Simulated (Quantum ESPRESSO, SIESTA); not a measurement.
# bcc Mo: electronic free energy of the static lattice less the lowest against volume, fitted and tested on a withheld row

System: bcc Mo, 1 Mo in the cell, space group Im-3m.

Method: Kohn-Sham DFT, PBEsol, GBRV 1.5 ultrasoft pseudopotentials, plane waves (Quantum ESPRESSO 7.5). Settings shared by all rows: setting pp gbrv-pbesol-1.5, setting xc PBEsol, setting ecut 45, setting ecutrho 270, setting stress on, setting alpha 0.3, setting mix plain, setting width 0.1, setting sym 1, setting ε 1.00e-8, setting k (14, 14, 14), 14×14×14 k-mesh.

Each row is one run; the cell is scaled evenly and the fractional positions agree within 0.0002.

The table, with one value held back (times on 2 MPI ranks of Arm Neoverse V1, shared host):

```
volume (Å³/atom)  electronic free energy of the static lattice less the lowest (meV/atom)   time
          14.515                                                                     41.2  5.4 s
          14.831                                                                     14.6  5.9 s
          15.146                                                                      1.3    6 s
          15.462                                                                      0.0    6 s
          15.777                                                                      9.6    6 s
          16.093                                                                     29.0  6.7 s
          16.408                                                                        ?  6.8 s
          16.724                                                                     93.3  6.8 s
           17.04                                                                    136.6  6.8 s
```

**Question.** Fit the rows given and predict the electronic free energy of the static lattice less the lowest at volume = 16.408 Å³/atom.

**Law.** Energy against volume follows the Birch–Murnaghan form, which is a polynomial in the Eulerian strain: third order, a cubic in t = (V/15.777)^(−2/3) − 1. In symbols, E = c0 + c1 t + c2 t² + c3 t³, with electronic free energy of the static lattice less the lowest in meV/atom.

**Fit.** Least squares on 8 rows gives c0 = 9.6086, c1 = -1097.26, c2 = 28829.6 and c3 = 823.747.

```
volume (Å³/atom)          t  computed     fit  computed − fit
          14.515   0.057154      41.2   41.22           -0.02
          14.831   0.042084      14.6   14.55            0.05
          15.146   0.027585       1.3    1.30            0.00
          15.462   0.013536       0.0    0.04           -0.04
          15.777          0       9.6    9.61           -0.01
          16.093  -0.013134      29.0   28.99            0.01
          16.724  -0.038116      93.3   93.27            0.03
           17.04  -0.050045     136.6  136.62           -0.02
```

The slope vanishes at t = 0.01901, so the minimum lies at V = 15.777 × (1 + t)^(−3/2) = 15.34 Å³/atom. There B = V d²E/dV² = (4/9)(1 + t)² (d²E/dt²) / V = 278 GPa.

**Prediction.** At volume = 16.408 Å³/atom, t = -0.025805, so the law predicts 57.11 meV/atom. The computed value is 57.2 meV/atom, 0.09 above the prediction. The row lies between fitted rows, so this is an interpolation. The miss is 3.4 times the rms residual of the fit, 0.03.

[Logs are printed without paths, hosts, clocks, repeated set-up lines and the standing remarks that a program may print on its own settings, such as how far it seeks lower states.]

[Hosts, paths, dates, database ids (printed as entryN), source tags and the programs' standing remarks are cut or masked in the printed files.]
